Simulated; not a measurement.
**What other settings do to the phonons of GeSe2 (model cell, started as fluorite)**

Wanted: the effect of changed and faulty phonon settings on GeSe2 (model cell, started as fluorite).

Method: DFT PBE, scalar-relativistic, plane waves, PAW; PAW set soft_1.

Report form: the programs' logs are mostly left out.

The structure was built from a prototype and need not be the compound's stable phase.

## Step 1: Set-up

It takes space group Fm-3m (No. 225, cubic). Conventional cell: a = 6.599 Å, b = 6.599 Å, c = 6.599 Å, α = 90.00°, β = 90.00°, γ = 90.00°. Nearest to Ge lie 8 Se at 2.86 Å. Nearest to Se lie 4 Ge at 2.86 Å. Farther neighbours and most contacts between anions are not listed.

As a file:

```cif
data_structure
_symmetry_space_group_name_H-M 'Fm-3m'
_symmetry_Int_Tables_number 225
_cell_length_a 6.5993
_cell_length_b 6.5993
_cell_length_c 6.5993
_cell_angle_alpha 90.000
_cell_angle_beta 90.000
_cell_angle_gamma 90.000
_cell_volume 287.40
loop_
_atom_site_label
_atom_site_type_symbol
_atom_site_symmetry_multiplicity
_atom_site_Wyckoff_symbol
_atom_site_fract_x
_atom_site_fract_y
_atom_site_fract_z
_atom_site_occupancy
Ge1 Ge 4 a 0.00000 0.00000 0.00000 1
Se1 Se 8 c 0.25000 0.75000 0.75000 1
```

## Step 2: Modes at Γ

The cell comes from relaxations at this level that are not shown. The zone centre comes first: it holds the modes that light can see, as far as symmetry allows. No field response is asked, since the mesh shows no gap.

Contents of input.yaml:

```yaml
crystal:
  lattice:
    - [0.0, 3.2996480438, 3.2996480438]
    - [3.2996480438, 0.0, 3.2996480438]
    - [3.2996480438, 3.2996480438, 0.0]
  atoms:
    - { symbol: Ge, position: [0.0, 0.0, 0.0] }
    - { symbol: Se, position: [0.25, 0.25, 0.25] }
    - { symbol: Se, position: [0.75, 0.75, 0.75] }
kpoints:
  mp_grid: { grid: [12, 12, 12] }
hamiltonian:
  xc: pbe
  pseudopotentials: { kind: paw, paw: { folder: soft_1 } }
scf:
  occupations: { method: methfessel_paxton, width: 0.2 }
output:
  eigenvalues: true
phonons:
  method: dfpt
```

The run is started by

```bash
dft run input.yaml --threads 4 --pin off --max-ram 10240MiB --backend cpu --events-out ev --progress --plain --runs-dir out
```

Wall time 28 s (4 threads of Arm Neoverse V2, shared host); peak memory 1.2 GiB; 1.8 min of CPU time.

This step gave:

```
volume per atom                                         : 23.95 Å³
gap on the k-mesh                                       : 0 eV
sum-rule residual before enforcement                    : 4.86e-5 eV/Å²
point group                                             : m-3m
highest optical mode at the zone centre (no LO-TO term) : 88.32 cm⁻¹
lowest optical zone-centre mode                         : 68.61 cm⁻¹
```

Patterns of degenerate modes are one choice out of their space. The modes at Γ (shares of kinetic energy by element, %):

```
mode  frequency (cm⁻¹)  symmetry  Ge %  Se %
   1               0.0  acoustic    31    69
   2               0.0  acoustic    31    69
   3               0.0  acoustic    31    69
   4              68.6       T1u    68    32
   5              68.6       T1u    68    32
   6              68.6       T1u    68    32
   7              88.3       T2g     0   100
   8              88.3       T2g     0   100
   9              88.3       T2g     0   100
```

Displacements in mode 4 (68.6 cm⁻¹), the largest set to 1:
```
Ge1  0.00  0.00  1.00
Se2  0.00  0.00 -0.46
Se3  0.00  0.00 -0.46
```

Displacements in mode 9 (88.3 cm⁻¹), the largest set to 1:
```
Ge1  0.00  0.00  0.00
Se2  0.00  0.06  1.00
Se3  0.00 -0.06 -1.00
```

Before it was imposed, the acoustic sum rule was missed by 4.9e-5 eV/Å². Small misses are needed for a sound result but don't prove that mesh and cutoff are converged. The lowest optical mode is real, 68.6 cm⁻¹.

## Step 3: The dispersion

Stability and thermal properties need the whole zone. Linear response on a 4×4×4 q mesh gives force constants as far as a supercell of that size would.

Changes to input.yaml since step 2:

```diff
@@ -20 +20,8 @@
   method: dfpt
+  qmesh: [4, 4, 4]
+  temperatures: { t_max: 1000, t_step: 50 }
+  qpath:
+    path:
+      - [[0.0, 0.0, 0.0], [0.5, 0.0, 0.5], [0.625, 0.25, 0.625]]
+      - [[0.375, 0.375, 0.75], [0.0, 0.0, 0.0], [0.5, 0.5, 0.5], [0.5, 0.25, 0.75], [0.5, 0.0, 0.5]]
+    npoints: 10
```

It took 16 min on 4 threads; peak memory 6.7 GiB.

This step gave:

- sum-rule residual before enforcement: 4.81e-5 eV/Å²
- lowest frequency on the path: -121.1 cm⁻¹
- highest frequency on the path or at a solved wavevector: 104.2 cm⁻¹
- lowest mode on the q mesh (acoustic modes at Γ apart): -121.1 cm⁻¹

Frequencies (cm⁻¹) solved at each irreducible wavevector; negative means imaginary. Frequencies by wavevector, by row:

```csv
q in reciprocal lattice units,star,mode 1,mode 2,mode 3,mode 4,mode 5,mode 6,mode 7,mode 8,mode 9
0 0 0,1,0,0,0,68.6,68.6,68.6,88.3,88.3,88.3
0 0 0.25,8,-52.5,-52.5,-34.7,43.7,52.3,52.3,77.6,87,87
0 0 -0.5,4,-85.6,-53.5,-53.5,-50.7,59.4,59.4,62.5,62.5,75.9
0 0.25 0.25,6,-36.8,-27,-26,-26,48.7,48.7,51.6,89,89
0 0.25 -0.5,24,-103,-58.9,-46.8,15.2,22,73,76.9,82.3,86.2
0 0.25 -0.25,12,-75.6,-61.2,-46,-35.4,53.6,60.5,62.9,69,87.5
0 -0.5 -0.5,3,-121.1,-37.5,-37.5,-10.4,-10.4,59,67.5,67.5,99
0.25 -0.5 -0.25,6,-105.4,-54.9,-54.9,-35.7,-18.6,52.2,65.5,65.5,104.2
```

Symmetry leaves 8 wavevectors to solve. The lowest mode among them, the acoustic zeros apart, lies at q = (0, -0.5, -0.5) and is imaginary, 121.1i cm⁻¹, so the energy falls along it.

## Step 4: Test: another q mesh

The change under test: another q mesh. The response couples k to k + q. Against the base run the input also has a cap on SCF iterations.

Changes to input.yaml since step 3:

```diff
@@ -16,2 +16,3 @@
   occupations: { method: methfessel_paxton, width: 0.2 }
+  max_iter: 90
 output:
@@ -20,3 +21,3 @@
   method: dfpt
-  qmesh: [4, 4, 4]
+  qmesh: [5, 5, 5]
   temperatures: { t_max: 1000, t_step: 50 }
```

Elapsed: 11 s, on 4 threads; peak memory 1.1 GiB.

The run ended with an error after its SCF cycle had converged; no result of it is taken.

The fault put into the input: a q mesh that the k mesh doesn't hold.

## Step 5: Test: shifted k mesh

The change under test: shifted k mesh. A shifted mesh samples other points and can lower the symmetry. Against the base run the input also has a 2×2×2 q mesh.

Changes to input.yaml since step 4:

```diff
@@ -10,3 +10,3 @@
 kpoints:
-  mp_grid: { grid: [12, 12, 12] }
+  mp_grid: { grid: [12, 12, 12], shift: [0.5, 0.5, 0.5] }
 hamiltonian:
@@ -16,3 +16,2 @@
   occupations: { method: methfessel_paxton, width: 0.2 }
-  max_iter: 90
 output:
@@ -21,3 +20,3 @@
   method: dfpt
-  qmesh: [5, 5, 5]
+  qmesh: [2, 2, 2]
   temperatures: { t_max: 1000, t_step: 50 }
```

The job ended after 7 min (4 threads; peak memory 4 GiB).

This step gave:

```
sum-rule residual before enforcement                    : 7.85e-5 eV/Å²
lowest frequency on the path                            : -121.7 cm⁻¹
highest frequency on the path or at a solved wavevector : 98.91 cm⁻¹
highest optical mode at the zone centre (no LO-TO term) : 92.62 cm⁻¹
lowest optical zone-centre mode                         : 65.7 cm⁻¹
lowest mode on the q mesh (acoustic modes at Γ apart)   : -121.7 cm⁻¹
```

Frequencies (cm⁻¹) solved at each irreducible wavevector; negative means imaginary. Frequencies by wavevector, by row:

```csv
q in reciprocal lattice units,star,mode 1,mode 2,mode 3,mode 4,mode 5,mode 6,mode 7,mode 8,mode 9
0 0 0,1,0,0,0,65.7,65.7,65.7,92.6,92.6,92.6
0 0 -0.5,3,-85,-52.9,-52.9,-47.6,62.4,62.4,65.5,65.5,75.5
0 -0.5 -0.5,3,-121.7,-37.4,-37.4,14.3,14.3,53.6,71.3,71.3,98.9
-0.5 -0.5 -0.5,1,-85,-52.9,-52.9,-47.6,62.4,62.4,65.5,65.5,75.5
```

Patterns of degenerate modes are one choice out of their space. The modes at Γ (shares of kinetic energy by element, %):

| mode | frequency (cm⁻¹) | symmetry | Ge % | Se % |
| --- | --- | --- | --- | --- |
| 1 | 0.0 | acoustic | 31 | 69 |
| 2 | 0.0 | acoustic | 31 | 69 |
| 3 | 0.0 | acoustic | 31 | 69 |
| 4 | 65.7 | T1u | 69 | 31 |
| 5 | 65.7 | T1u | 68 | 32 |
| 6 | 65.7 | T1u | 69 | 31 |
| 7 | 92.6 | T2g | 0 | 100 |
| 8 | 92.6 | T2g | 0 | 100 |
| 9 | 92.6 | T2g | 0 | 100 |

Displacements in mode 4 (65.7 cm⁻¹), the largest set to 1:
```
Ge1  0.00 -0.02  1.00
Se2  0.00  0.01 -0.46
Se3  0.00  0.01 -0.46
```

Displacements in mode 7 (92.6 cm⁻¹), the largest set to 1:
```
Ge1  0.00  0.00  0.00
Se2  0.06  0.07  1.00
Se3 -0.06 -0.07 -1.00
```

With shifted k mesh the modes at Γ move by up to 4.3 cm⁻¹.

## Step 6: Test: Fermi-Dirac smearing 0.025 eV

The change under test: Fermi-Dirac smearing 0.025 eV. Smearing changes how the states near the Fermi level or the gap screen a displacement. Against the base run the input also has a 2×2×2 q mesh.

Changes to input.yaml since step 5:

```diff
@@ -10,3 +10,3 @@
 kpoints:
-  mp_grid: { grid: [12, 12, 12], shift: [0.5, 0.5, 0.5] }
+  mp_grid: { grid: [12, 12, 12] }
 hamiltonian:
@@ -15,3 +15,3 @@
 scf:
-  occupations: { method: methfessel_paxton, width: 0.2 }
+  occupations: { method: fermi_dirac, width: 0.025 }
 output:
```

Elapsed: 2.2 min, on 4 threads; peak memory 2.3 GiB.

This step gave:

```yaml
sum_rule_residual_before_enforcement: 6.82e-5 eV/Å²
lowest_frequency_on_the_path: -120.8 cm⁻¹
highest_frequency_on_the_path_or_at_a_solved_wavevector: 91.6 cm⁻¹
highest_optical_mode_at_the_zone_centre_no_lo_to_term: 69.42 cm⁻¹
lowest_optical_zone_centre_mode: 63.83 cm⁻¹
lowest_mode_on_the_q_mesh_acoustic_modes_at_gamma_apart: -120.8 cm⁻¹
```

Frequencies (cm⁻¹) solved at each irreducible wavevector; negative means imaginary. Frequencies by wavevector, by row:

```csv
q in reciprocal lattice units,star,mode 1,mode 2,mode 3,mode 4,mode 5,mode 6,mode 7,mode 8,mode 9
0 0 0,1,0,0,0,63.8,63.8,63.8,69.4,69.4,69.4
0 0 -0.5,4,-91.4,-68.1,-55.6,-55.6,51.6,51.6,54.9,54.9,74.7
0 -0.5 -0.5,3,-120.8,-38.9,-38.9,-29.7,-29.7,48.9,55.1,55.1,91.6
```

Patterns of degenerate modes are one choice out of their space. The modes at Γ (shares of kinetic energy by element, %):

```
mode  frequency (cm⁻¹)  symmetry  Ge %  Se %
   1               0.0  acoustic    31    69
   2               0.0  acoustic    31    69
   3               0.0  acoustic    31    69
   4              63.8       T2g     0   100
   5              63.8       T2g     0   100
   6              63.8       T2g     0   100
   7              69.4       T1u    69    31
   8              69.4       T1u    69    31
   9              69.4       T1u    68    32
```

Displacements in mode 4 (63.8 cm⁻¹), the largest set to 1:
```
Ge1  0.00  0.00  0.00
Se2  0.12  0.12 -1.00
Se3 -0.12 -0.12  1.00
```

Displacements in mode 8 (69.4 cm⁻¹), the largest set to 1:
```
Ge1  0.00  0.13  1.00
Se2  0.00 -0.06 -0.46
Se3  0.00 -0.06 -0.46
```

With Fermi-Dirac smearing 0.025 eV the modes at Γ move by up to 24.5 cm⁻¹.

Between step 5 and this run (occupations Fermi-Dirac and smearing width 0.025 eV) the value for the highest frequency on the path or at a solved wavevector moves from 98.9 cm⁻¹ to 91.6 cm⁻¹ (-7 %).

## Step 7: Summary of results

```
highest optical mode at the zone centre (no LO-TO term), base                          : 88.3 cm⁻¹
lowest optical zone-centre mode, base                                                  : 68.6 cm⁻¹
highest optical mode at the zone centre (no LO-TO term), shifted k mesh                : 92.6 cm⁻¹
lowest optical zone-centre mode, shifted k mesh                                        : 65.7 cm⁻¹
highest optical mode at the zone centre (no LO-TO term), Fermi-Dirac smearing 0.025 eV : 69.4 cm⁻¹
lowest optical zone-centre mode, Fermi-Dirac smearing 0.025 eV                         : 63.8 cm⁻¹
```

In words: Of the tests that ran, the largest move (24.5 cm⁻¹) comes with Fermi-Dirac smearing 0.025 eV. With another q mesh the run ended with an error: a q mesh that the k mesh doesn't hold. With shifted k mesh the modes at Γ move by up to 4.3 cm⁻¹. With Fermi-Dirac smearing 0.025 eV the modes at Γ move by up to 24.5 cm⁻¹. The base run itself has imaginary modes: it ran to its end, but the structure is not a minimum. With no gap, or one that is small against the smearing, the frequencies hang on the k mesh and the smearing, most of all near Kohn anomalies. The starting cell was built on a prototype and not taken from a measurement, so the phase need not exist. These are harmonic frequencies at zero temperature: anharmonic shifts, linewidths and thermal expansion are left out.

[Logs are printed without paths, hosts, clocks, repeated set-up lines and the standing remarks that a program may print on its own settings, such as how far it seeks lower states.]

[Hosts, paths, dates, database ids (printed as entryN), source tags and the programs' standing remarks are cut or masked in the printed files.]
